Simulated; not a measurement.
Planning a run of the program on GaAs (4H polytype) (P6_3mc). The input:

```yaml
crystal:
  lattice:
    - [3.9962242475, 0.0, 0.0]
    - [-1.9981121237, 3.4608317175, 0.0]
    - [0.0, 0.0, 13.0929562395]
  atoms:
    - { symbol: Ga, position: [0.0, 0.0, 0.0003025192] }
    - { symbol: Ga, position: [0.3333333333, 0.6666666667, 0.249807979] }
    - { symbol: Ga, position: [0.0, 0.0, 0.5003025192] }
    - { symbol: Ga, position: [0.6666666667, 0.3333333333, 0.749807979] }
    - { symbol: As, position: [0.0, 0.0, 0.1870754393] }
    - { symbol: As, position: [0.3333333333, 0.6666666667, 0.4378140625] }
    - { symbol: As, position: [0.0, 0.0, 0.6870754393] }
    - { symbol: As, position: [0.6666666667, 0.3333333333, 0.9378140625] }
kpoints:
  mp_grid: { grid: [6, 6, 2] }
  band_path:
    path:
      - [0.0, 0.0, 0.0]
      - [0.5, 0.0, 0.0]
      - [0.33333333, 0.33333333, 0.0]
      - [0.0, 0.0, 0.5]
      - [0.5, 0.0, 0.5]
      - [0.33333333, 0.33333333, 0.5]
    npoints: 1
hamiltonian:
  xc: hse06
  pseudopotentials: { kind: paw, paw: { folder: soft_1 } }
scf:
  occupations: { method: fixed }
  n_extra_bands: 6
output:
  eigenvalues: true
```

```sh
dft run input.yaml --threads 8 --pin off --max-ram 17510MiB --backend cpu --events-out ev --progress --plain --runs-dir out
```

Question: Estimate wall time and host memory on 8 threads of Arm Neoverse V2, shared host.

It took 84 s; on shared hardware allow 42 s to 2.8 min. Peak host memory was 4.4 GiB. The sizes that set the cost: 3547 plane waves a state, 14 irreducible k points and 19 SCF cycles.

Exact exchange couples every pair of k points and filled bands, so it costs far more than a semilocal run.

[Paths, hosts, dates, memory and timing lines, banners, echoed tables and standing remarks are left out of the program output.]

[Logs are printed without paths, hosts, clocks, repeated set-up lines and the standing remarks that a program may print on its own settings, such as how far it seeks lower states.]

[Runs of the session that timed out or met a known fault of the program may be left out.]

[Cells called generated may have been cut or substituted from an entry of the Crystallography Open Database or the Materials Project.]

[Hosts, paths, dates, database ids (printed as entryN), source tags and the programs' standing remarks are cut or masked in the printed files.]
